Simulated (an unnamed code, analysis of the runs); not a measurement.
# From contact to tunnelling in a linear Re chain, part 2 of 2

Aim: how does the conductance of a linear Re chain fall as one bond is opened?

unnamed code; DFT PBEsol, plane waves, PAW; relaxation of a chain's period (the session's first sound run).

So far, conductance of the junction (G₀): step 4 (transmission, stretch of the bond -0.2 Å, k-mesh 1×1×5) 5.69; step 5 (stretch of the bond 0.3 Å) 5.19; step 7 (stretch of the bond 0.7 Å) 2.99.

### 8. Transmission between the leads, stretch of the bond 1.2 Å, k-mesh 1×1×5

The bond is now opened by 1.2 Å, the other bonds kept.

The cell differs from the one that the last finished run ended in (c 27.430 → 27.930 Å).

input.yaml

```yaml
crystal:
  lattice:
    - [7.5, 0.0, 0.0]
    - [0.0, 7.5, 0.0]
    - [0.0, 0.0, 27.9299144808]
  atoms:
    - { symbol: Re, position: [0.5, 0.5, 0.0] }
    - { symbol: Re, position: [0.5, 0.5, 0.079752943] }
    - { symbol: Re, position: [0.5, 0.5, 0.159505886] }
    - { symbol: Re, position: [0.5, 0.5, 0.239258829] }
    - { symbol: Re, position: [0.5, 0.5, 0.319011771] }
    - { symbol: Re, position: [0.5, 0.5, 0.398764714] }
    - { symbol: Re, position: [0.5, 0.5, 0.521482343] }
    - { symbol: Re, position: [0.5, 0.5, 0.601235286] }
    - { symbol: Re, position: [0.5, 0.5, 0.680988229] }
    - { symbol: Re, position: [0.5, 0.5, 0.760741171] }
    - { symbol: Re, position: [0.5, 0.5, 0.840494114] }
    - { symbol: Re, position: [0.5, 0.5, 0.920247057] }
kpoints:
  mp_grid: { grid: [1, 1, 5] }
scf:
  occupations: { method: fermi_dirac, width: 0.05 }
hamiltonian:
  xc: pbesol
output:
  transmission:
    e_range: [-2, 2]
    de: 0.035
    kmesh: [1, 1]
    reduced_basis: true
    leads: [[11, 0]]
  dos: { projected: true, e_range: [-4, 3] }
  write_potential: true
  write_density: true
  volumetric_format: npy
```

Run with:

```console
$ dft run input.yaml --threads 4 --pin off --max-ram 8192MiB --backend cpu --events-out ev --progress --plain --runs-dir out
```

Run time: 34 s. Hardware: 4 threads of Arm Neoverse V2, shared host; peak memory 2.5 GiB; 2.1 min of CPU time.

The conductance is 1.44 G₀, with 6 channels a spin open in the lead. The conductance is 0.48 times that of the last run that gave one. The lead's Hamiltonian steps by 14.8 meV, which the program lets pass, though it counts in the error estimate.

### 9. Transmission between the leads, stretch of the bond 1.8 Å, k-mesh 1×1×5

The bond is now opened by 1.8 Å, the other bonds kept.

The cell differs from the one that the last finished run ended in (c 27.930 → 28.530 Å).

input.yaml

```yaml
crystal:
  lattice:
    - [7.5, 0.0, 0.0]
    - [0.0, 7.5, 0.0]
    - [0.0, 0.0, 28.5299144808]
  atoms:
    - { symbol: Re, position: [0.5, 0.5, 0.0] }
    - { symbol: Re, position: [0.5, 0.5, 0.078075694] }
    - { symbol: Re, position: [0.5, 0.5, 0.156151388] }
    - { symbol: Re, position: [0.5, 0.5, 0.234227082] }
    - { symbol: Re, position: [0.5, 0.5, 0.312302776] }
    - { symbol: Re, position: [0.5, 0.5, 0.39037847] }
    - { symbol: Re, position: [0.5, 0.5, 0.531545836] }
    - { symbol: Re, position: [0.5, 0.5, 0.60962153] }
    - { symbol: Re, position: [0.5, 0.5, 0.687697224] }
    - { symbol: Re, position: [0.5, 0.5, 0.765772918] }
    - { symbol: Re, position: [0.5, 0.5, 0.843848612] }
    - { symbol: Re, position: [0.5, 0.5, 0.921924306] }
kpoints:
  mp_grid: { grid: [1, 1, 5] }
scf:
  occupations: { method: fermi_dirac, width: 0.05 }
hamiltonian:
  xc: pbesol
output:
  transmission:
    e_range: [-2, 2]
    de: 0.035
    kmesh: [1, 1]
    reduced_basis: true
    leads: [[11, 0]]
  dos: { projected: true, e_range: [-4, 3] }
  write_potential: true
  write_density: true
  volumetric_format: npy
  elf: true
```

It took 43 s on 4 threads; peak memory 2.5 GiB.

The conductance is 0.728 G₀, with 6 channels a spin open in the lead. The conductance is 0.51 times that of the last run that gave one. The lead's Hamiltonian steps by 9.9 meV, which the program lets pass, though it counts in the error estimate.

### 10. Landauer integrals

This step: Landauer integrals over the computed T(E), interpolated linearly between its energies (analysis of the runs above).

This step gave:

```
conductance at 300 K, interpolated from T(E) : 0.7276 G₀
thermopower at 300 K                         : -1.082 μV/K
Lorenz number over L0                        : 0.9985
```

T(E) held rigid; rough near sharp steps of T(E). Table of conductance at 300 K by shift of the leads' level:

```
shift of the leads' level (eV)  conductance at 300 K (G₀)
                          -1.6                      0.413
                          -1.4                      0.474
                          -1.2                      0.535
                          -1.0                      0.594
                          -0.8                      0.640
                          -0.6                      0.671
                          -0.4                      0.690
                          -0.2                      0.706
                           0.0                      0.728
                           0.2                      0.743
                           0.4                      0.753
                           0.6                      0.773
                           0.8                      0.798
                           1.0                      0.823
                           1.2                      0.846
                           1.4                      0.867
                           1.6                      0.882
```

T(E) held rigid; rough near sharp steps of T(E). Thermopower at 300 K against shift of the leads' level:

```csv
shift of the leads' level (eV),thermopower at 300 K (μV/K)
-1.65,-5.68
-1.55,-5.19
-1.45,-4.86
-1.40,-4.72
-1.30,-4.47
-1.20,-4.29
-1.10,-3.80
-1.05,-3.53
-0.95,-3.03
-0.85,-2.47
-0.75,-1.92
-0.65,-1.48
-0.60,-1.30
-0.50,-1.02
-0.40,-0.854
-0.30,-0.831
-0.20,-0.948
-0.15,-1.04
-0.05,-1.14
0.05,-0.943
0.15,-0.564
0.20,-0.441
0.30,-0.464
0.40,-0.708
0.50,-0.962
0.60,-1.13
0.65,-1.17
0.75,-1.20
0.85,-1.16
0.95,-1.11
1.05,-1.03
1.10,-1.01
1.20,-0.973
1.30,-0.868
1.40,-0.762
1.45,-0.712
1.55,-0.603
1.65,-0.442
```

The two levels move by half the bias each and T(E) is held rigid. Current from the zero-bias T(E) against bias:

| bias (V) | current from the zero-bias T(E) (μA) |
| --- | --- |
| 0.000 | 0 |
| 0.100 | 5.64 |
| 0.200 | 11.3 |
| 0.300 | 16.9 |
| 0.400 | 22.5 |
| 0.500 | 28.1 |
| 0.600 | 33.7 |
| 0.700 | 39.3 |
| 0.800 | 44.9 |
| 0.900 | 50.5 |
| 1.000 | 56.1 |
| 1.100 | 61.7 |
| 1.200 | 67.3 |
| 1.300 | 72.9 |
| 1.400 | 78.5 |
| 1.500 | 84.0 |
| 1.600 | 89.6 |
| 1.700 | 95.2 |
| 1.800 | 101 |
| 1.900 | 106 |
| 2.000 | 112 |

The thermopower is -1.08 μV/K. The Lorenz ratio is 1.00, where the Wiedemann-Franz law gives 1. Moving the level by up to 0.1 eV either way gives -1.1 to -0.75 μV/K.

### 11. Transmission, stretch of the bond 2.5 Å, k-mesh 1×1×5

This step: DFT PBEsol, plane waves, PAW; transmission of a junction in a chain (unnamed code).

The bond is now opened by 2.5 Å, the other bonds kept.

The cell differs from the one that the last finished run ended in (c 28.530 → 29.230 Å).

input.yaml

```yaml
crystal:
  lattice:
    - [7.5, 0.0, 0.0]
    - [0.0, 7.5, 0.0]
    - [0.0, 0.0, 29.2299144808]
  atoms:
    - { symbol: Re, position: [0.5, 0.5, 0.0] }
    - { symbol: Re, position: [0.5, 0.5, 0.076205932] }
    - { symbol: Re, position: [0.5, 0.5, 0.152411864] }
    - { symbol: Re, position: [0.5, 0.5, 0.228617796] }
    - { symbol: Re, position: [0.5, 0.5, 0.304823728] }
    - { symbol: Re, position: [0.5, 0.5, 0.38102966] }
    - { symbol: Re, position: [0.5, 0.5, 0.542764408] }
    - { symbol: Re, position: [0.5, 0.5, 0.61897034] }
    - { symbol: Re, position: [0.5, 0.5, 0.695176272] }
    - { symbol: Re, position: [0.5, 0.5, 0.771382204] }
    - { symbol: Re, position: [0.5, 0.5, 0.847588136] }
    - { symbol: Re, position: [0.5, 0.5, 0.923794068] }
kpoints:
  mp_grid: { grid: [1, 1, 5] }
scf:
  occupations: { method: fermi_dirac, width: 0.05 }
hamiltonian:
  xc: pbesol
output:
  transmission:
    e_range: [-2, 2]
    de: 0.035
    kmesh: [1, 1]
    reduced_basis: true
    leads: [[11, 0]]
  dos: { projected: true, e_range: [-4, 3] }
  write_potential: true
  write_density: true
  volumetric_format: npy
```

Wall time 44 s (4 threads); peak memory 2.6 GiB.

The transmission, one spin by energy, zero at the Fermi level:

```csv
energy (eV),"transmission, one spin"
-2.000,0.0580
-1.895,0.0685
-1.790,0.0795
-1.685,0.0908
-1.615,0.0986
-1.510,0.111
-1.405,0.124
-1.300,0.138
-1.195,0.153
-1.090,0.168
-0.985,0.183
-0.915,0.193
-0.810,0.206
-0.705,0.218
-0.600,0.229
-0.495,0.238
-0.390,0.245
-0.285,0.252
-0.215,0.256
-0.110,0.262
-0.005,0.268
0.100,0.275
0.205,0.282
0.310,0.290
0.415,0.300
0.485,0.307
0.590,0.319
0.695,0.333
0.800,0.348
0.905,0.363
1.010,0.379
1.115,0.394
1.185,0.404
1.290,0.418
1.395,0.431
1.500,0.442
1.605,0.451
1.710,0.459
1.815,0.462
1.885,0.458
```

The conductance is 0.269 G₀, with 6 channels a spin open in the lead. The conductance is 0.37 times that of the last run that gave one. The lead's Hamiltonian steps by 5.7 meV, which the program lets pass, though it counts in the error estimate.

### 12. The open system, stretch of the bond 3.3 Å, k-mesh 1×1×4

The bond is now opened by 3.3 Å, the other bonds kept.

The cell differs from the one that the last finished run ended in (c 29.230 → 30.030 Å).

input.yaml, the sections that differ from step 11:

```yaml
crystal:
  lattice:
    - [7.5, 0.0, 0.0]
    - [0.0, 7.5, 0.0]
    - [0.0, 0.0, 30.0299144808]
  atoms:
    - { symbol: Re, position: [0.5, 0.5, 0.0] }
    - { symbol: Re, position: [0.5, 0.5, 0.074175798] }
    - { symbol: Re, position: [0.5, 0.5, 0.148351596] }
    - { symbol: Re, position: [0.5, 0.5, 0.222527394] }
    - { symbol: Re, position: [0.5, 0.5, 0.296703192] }
    - { symbol: Re, position: [0.5, 0.5, 0.37087899] }
    - { symbol: Re, position: [0.5, 0.5, 0.554945211] }
    - { symbol: Re, position: [0.5, 0.5, 0.62912101] }
    - { symbol: Re, position: [0.5, 0.5, 0.703296808] }
    - { symbol: Re, position: [0.5, 0.5, 0.777472606] }
    - { symbol: Re, position: [0.5, 0.5, 0.851648404] }
    - { symbol: Re, position: [0.5, 0.5, 0.925824202] }
kpoints:
  mp_grid: { grid: [1, 1, 4] }
# scf, hamiltonian, output: as in step 11
```

It took 47 s on 4 threads; peak memory 2.7 GiB.

The conductance is 0.0577 G₀, with 6 channels a spin open in the lead. The conductance is 0.21 times that of the last run that gave one. The lead's Hamiltonian steps by 6.2 meV, which the program lets pass, though it counts in the error estimate.

### 13. Transmission between the leads, stretch of the bond 4.2 Å, k-mesh 1×1×4

The bond is now opened by 4.2 Å, the other bonds kept.

The cell differs from the one that the last finished run ended in (c 30.030 → 30.930 Å).

input.yaml, the sections that differ from step 12:

```yaml
crystal:
  lattice:
    - [7.5, 0.0, 0.0]
    - [0.0, 7.5, 0.0]
    - [0.0, 0.0, 30.9299144808]
  atoms:
    - { symbol: Re, position: [0.5, 0.5, 0.0] }
    - { symbol: Re, position: [0.5, 0.5, 0.072017427] }
    - { symbol: Re, position: [0.5, 0.5, 0.144034855] }
    - { symbol: Re, position: [0.5, 0.5, 0.216052282] }
    - { symbol: Re, position: [0.5, 0.5, 0.28806971] }
    - { symbol: Re, position: [0.5, 0.5, 0.360087137] }
    - { symbol: Re, position: [0.5, 0.5, 0.567895435] }
    - { symbol: Re, position: [0.5, 0.5, 0.639912863] }
    - { symbol: Re, position: [0.5, 0.5, 0.71193029] }
    - { symbol: Re, position: [0.5, 0.5, 0.783947718] }
    - { symbol: Re, position: [0.5, 0.5, 0.855965145] }
    - { symbol: Re, position: [0.5, 0.5, 0.927982573] }
# kpoints, scf, hamiltonian, output: as in step 12
```

Run time: 49 s. Hardware: 4 threads; peak memory 2.7 GiB; 3 min of CPU time.

Table of transmission, one spin by energy, zero at the Fermi level:

energy (eV), transmission, one spin and a bar:
```
   -2.000     0.0007 
   -1.895     0.0009 
   -1.790     0.0011 
   -1.685     0.0013 
   -1.615     0.0015 #
   -1.510     0.0018 #
   -1.405     0.0021 #
   -1.300     0.0024 #
   -1.195     0.0029 ##
   -1.090     0.0033 ##
   -0.985     0.0038 ##
   -0.915     0.0041 ###
   -0.810     0.0047 ###
   -0.705     0.0052 ###
   -0.600     0.0057 ####
   -0.495     0.0063 ####
   -0.390     0.0068 #####
   -0.285     0.0073 #####
   -0.215     0.0076 #####
   -0.110     0.0082 ######
   -0.005     0.0087 ######
    0.100     0.0094 #######
    0.205     0.0100 #######
    0.310     0.0108 ########
    0.415     0.0118 ########
    0.485     0.0125 #########
    0.590     0.0137 ##########
    0.695     0.0151 ###########
    0.800     0.0168 ############
    0.905     0.0187 ##############
    1.010     0.0207 ###############
    1.115     0.0230 #################
    1.185     0.0246 ##################
    1.290     0.0272 ####################
    1.395     0.0298 ######################
    1.500     0.0325 ########################
    1.605     0.0352 ##########################
    1.710     0.0378 ############################
    1.815     0.0398 ##############################
    1.885     0.0404 ##############################
```

The conductance is 0.00877 G₀, with 6 channels a spin open in the lead. The conductance is 0.15 times that of the last run that gave one. The lead's Hamiltonian steps by 6.3 meV, which the program lets pass, though it counts in the error estimate.

### 14. Side by side

Times are for 4 threads of Arm Neoverse V2, shared host. Results by setting:

```csv
no.,stretch of the bond (Å),conductance at 300 K (G₀),time,memory (GiB)
1,-0.2,5.688,34 s,2.4
2,0.3,5.193,34 s,2.4
3,0.7,2.994,35 s,2.5
4,1.2,1.436,34 s,2.5
5,1.8,0.7276,43 s,2.5
6,2.5,0.2687,44 s,2.6
7,3.3,0.05767,47 s,2.7
8,4.2,0.008772,49 s,2.7
```

The runs together. Table of transmission by energy, zero at the Fermi level:

```
energy (eV)  -0.2   0.3    1.2    1.8      3.3      4.2
     -2.000  3.40  2.75  0.778  0.281  0.00764   7.4e-4
     -1.790  3.50  2.92  0.865  0.353   0.0110  0.00112
     -1.615  3.56  3.01  0.922  0.408   0.0143  0.00150
     -1.405  3.61  3.11  0.983  0.472   0.0189  0.00208
     -1.195  4.09  3.44   1.05  0.537   0.0247  0.00285
     -0.985  4.84  4.14   1.14  0.598   0.0314  0.00380
     -0.810  5.07  4.42   1.19  0.639   0.0370  0.00468
     -0.600  5.18  4.49   1.23  0.671   0.0432  0.00574
     -0.390  5.37  4.64   1.27  0.691   0.0486  0.00678
     -0.215  5.56  4.91   1.33  0.705   0.0527  0.00764
     -0.005  5.69  5.20   1.44  0.727   0.0575  0.00874
      0.135  5.71  5.25   1.47  0.740   0.0611  0.00957
      0.205  5.71  5.23   1.46  0.743   0.0631   0.0100
      0.415  5.65  5.06   1.39  0.754   0.0703   0.0118
      0.590  5.58  4.88   1.37  0.771   0.0783   0.0137
      0.800  5.47  4.64   1.37  0.798   0.0905   0.0168
      1.010  5.06  4.09   1.36  0.824    0.105   0.0207
      1.185  3.74  3.46   1.36  0.845    0.118   0.0246
      1.395  3.71  3.42   1.39  0.866    0.134   0.0298
      1.605  3.65  3.36   1.41  0.883    0.148   0.0352
      1.815  3.52  3.23   1.43  0.890    0.159   0.0398
```

### 15. The trend

This step: exponential fit of the tunnelling conductance (analysis of the runs above).

A straight line through the logarithm tests for exponential decay.

The conductance of the junction by stretch of one bond:

```
stretch of one bond (Å)  conductance of the junction (G₀)
                  1.800                             0.728
                  2.500                             0.269
                  3.300                            0.0577
                  4.200                           0.00877
```

Least-squares line through the logarithm of the conductance of the junction (ln values against stretch of one bond). The fit:

```csv
slope,intercept,r.m.s. residual,points
-1.857,3.173,0.131,4
```

By hand, from the two widest gaps: β = ln(0.0577 / 0.00877) / 0.9 Å = 2.09 per Å. With G ∝ exp(−2κd), κ = 1.046 Å⁻¹, and a flat barrier of ħ²κ²/2m = 3.81 eV·Å² × κ² = 4.17 eV would give it.

### 16. A repeat with changed settings: hamiltonian.dispersion = "d4"

This step: DFT PBEsol, plane waves, PAW; transmission of a junction in a chain; changed: hamiltonian.dispersion = "d4" (unnamed code).

The atoms of the transmission run (1.2 Å) are kept and the input is varied, to see whether the result depends on it.

input.yaml, the sections that differ from step 13:

```yaml
crystal:
  lattice:
    - [7.5, 0.0, 0.0]
    - [0.0, 7.5, 0.0]
    - [0.0, 0.0, 27.9299144808]
  atoms:
    - { symbol: Re, position: [0.5, 0.5, 0.0] }
    - { symbol: Re, position: [0.5, 0.5, 0.079752943] }
    - { symbol: Re, position: [0.5, 0.5, 0.159505886] }
    - { symbol: Re, position: [0.5, 0.5, 0.239258829] }
    - { symbol: Re, position: [0.5, 0.5, 0.319011771] }
    - { symbol: Re, position: [0.5, 0.5, 0.398764714] }
    - { symbol: Re, position: [0.5, 0.5, 0.521482343] }
    - { symbol: Re, position: [0.5, 0.5, 0.601235286] }
    - { symbol: Re, position: [0.5, 0.5, 0.680988229] }
    - { symbol: Re, position: [0.5, 0.5, 0.760741171] }
    - { symbol: Re, position: [0.5, 0.5, 0.840494114] }
    - { symbol: Re, position: [0.5, 0.5, 0.920247057] }
kpoints:
  mp_grid: { grid: [1, 1, 5] }
hamiltonian:
  xc: pbesol
  dispersion: d4
# scf, output: as in step 13
```

Elapsed: 34 s, on 4 threads; peak memory 2.5 GiB; 2.1 min of CPU time.

Numbers from this step:

* energy at zero smearing: -128776.0581 eV
* transmission at the energy nearest the Fermi level, one spin: 1.436
* step of the lead's Hamiltonian: 14.8 meV
* conductance of the junction: 1.436 G₀

Transmission, one spin against energy, zero at the Fermi level:

```csv
energy (eV),"transmission, one spin"
-2.000,0.778
-1.790,0.865
-1.615,0.922
-1.405,0.983
-1.195,1.05
-0.985,1.14
-0.810,1.19
-0.600,1.23
-0.390,1.27
-0.215,1.33
-0.005,1.44
0.135,1.47
0.205,1.46
0.415,1.39
0.590,1.37
0.800,1.37
1.010,1.36
1.185,1.36
1.395,1.39
1.605,1.41
1.815,1.43
1.885,1.43
```

It took 34 s against 34 s for the run it varies, and the conductance is 1.44 G₀ against 1.44 G₀.

The transmission at the energy nearest the Fermi level, one spin, channels at the energy nearest the Fermi level, one spin, step of the lead's Hamiltonian and conductance of the lead as this run defines it stay within 0.2 % plus 0.001 of the run it varies.

### 17. Results

| Property | Result |
| --- | --- |
| conductance, bond stretched by -0.2 Å | 5.69 G₀ |
| conductance, bond stretched by 0.3 Å | 5.19 G₀ |
| conductance, bond stretched by 0.7 Å | 2.99 G₀ |
| conductance, bond stretched by 1.2 Å | 1.44 G₀ |
| conductance, bond stretched by 1.8 Å | 0.728 G₀ |
| conductance, bond stretched by 2.5 Å | 0.269 G₀ |
| conductance, bond stretched by 3.3 Å | 0.0577 G₀ |
| conductance, bond stretched by 4.2 Å | 0.00877 G₀ |
| mean slope of −ln G over the 4 widest gaps | 1.86 per Å, one decade in 1.24 Å |

**Reading.** The conductance falls from 5.69 G₀ to 0.00877 G₀ as the bond goes from -0.2 to 4.2 Å of stretch. The fit over the 4 widest gaps begins near contact or bends, so its slope of 1.86 per Å is a mean and no vacuum decay constant. The other bonds were kept at the relaxed length, so the jump to contact of a real chain is absent. Transport is coherent and elastic here: the atoms are frozen, so scattering by vibrations plays no part. Spin-orbit coupling is left out, which matters for the bands of heavy atoms. A junction with open d shells ran without spin, and none was tried there; atoms at the junction may want a moment. The lead's cell of one atom keeps the chain straight and evenly spaced; a zigzag or dimerised form may lie lower.

[Logs are printed without paths, hosts, clocks, repeated set-up lines and the standing remarks that a program may print on its own settings, such as how far it seeks lower states.]

[Hosts, paths, dates, database ids (printed as entryN), source tags and the programs' standing remarks are cut or masked in the printed files.]
